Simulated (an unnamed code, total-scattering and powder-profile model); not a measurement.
# The PDF of MgAgCl₃

Space group Pm-3m (no. 221), a = 4.8259 Å.

| site | atom | x | y | z |
| --- | --- | --- | --- | --- |
| 1b | Ag | 1/2 | 1/2 | 1/2 |
| 3d | Cl | 0 | 0 | 1/2 |
| 1a | Mg | 0 | 0 | 0 |

A made-up structure: cell and coordinates come from a PBEsol relaxation of a made-up starting structure.

G(r) = 4πr[ρ(r) − ρ₀] is calculated in real space: each pair gives a Gaussian of variance (Ui + Uj)(1 − δ₂/r² + Qbroad²r²) and weight bi bj/⟨b⟩², damped by exp(−(Qdamp r)²/2) and cut at Qmax. Settings: X-ray weights (bi = Z), Uiso Ag 0.0052, Cl 0.0074, Mg 0.0065 Å², Qmax 22 Å⁻¹, Qdamp 0.03 Å⁻¹, Qbroad 0.02 Å⁻¹, δ₂ 2 Å², r up to 20.0 Å.

Predict G(r) up to 20 Å.

| maximum (Å) | G (Å⁻²) | heaviest pairs near it |
| --- | --- | --- |
| 2.42 | 0.4 | Cl–Mg 2.413 Å, 2 per Cl on average |
| 3.41 | 9.8 | Ag–Cl 3.412 Å, 12 per Ag on average; Cl–Cl 3.412 Å, 8 per Cl on average |
| 4.17 | 1.1 | Ag–Mg 4.179 Å, 8 per Ag on average |

Weights bi bj/⟨b⟩² an atom pair: Ag–Ag 4.56, Ag–Cl 1.65, Ag–Mg 1.17, Cl–Cl 0.60, Cl–Mg 0.42, Mg–Mg 0.30.

Maxima of clear prominence from the shortest distance on, r in Å (G in Å⁻²): 2.42 (0.4), 3.41 (9.8), 4.17 (1.1), 4.82 (3.5), 5.40 (-0.6), 5.91 (9.3), 6.83 (4.7), 7.23 (-1.5), 7.63 (5.4), 8.00 (0.8), 8.36 (0.2), 9.03 (11.0), 9.66 (-2.2), 10.24 (5.0), 10.80 (4.7), 11.31 (0.1), 11.82 (2.9), 12.31 (10.8), 13.20 (3.9), 14.10 (3.7), 14.44 (3.1), 14.87 (6.0), 15.29 (0.2), 15.63 (2.0), 16.01 (-0.2), 16.34 (0.6), 17.08 (6.5), 17.72 (6.4), 18.06 (3.0), 18.47 (-1.6), 18.98 (4.5), 19.61 (4.9).

The run (unnamed code, cell relaxation, PBEsol, MgAgCl3, 5 atoms, k-mesh 6×6×6, cutoff 420 eV) took 2.9 s on 4 threads of Intel Xeon Platinum 8559C (Emerald Rapids), shared host.

[A formula made up here can match a known compound.]
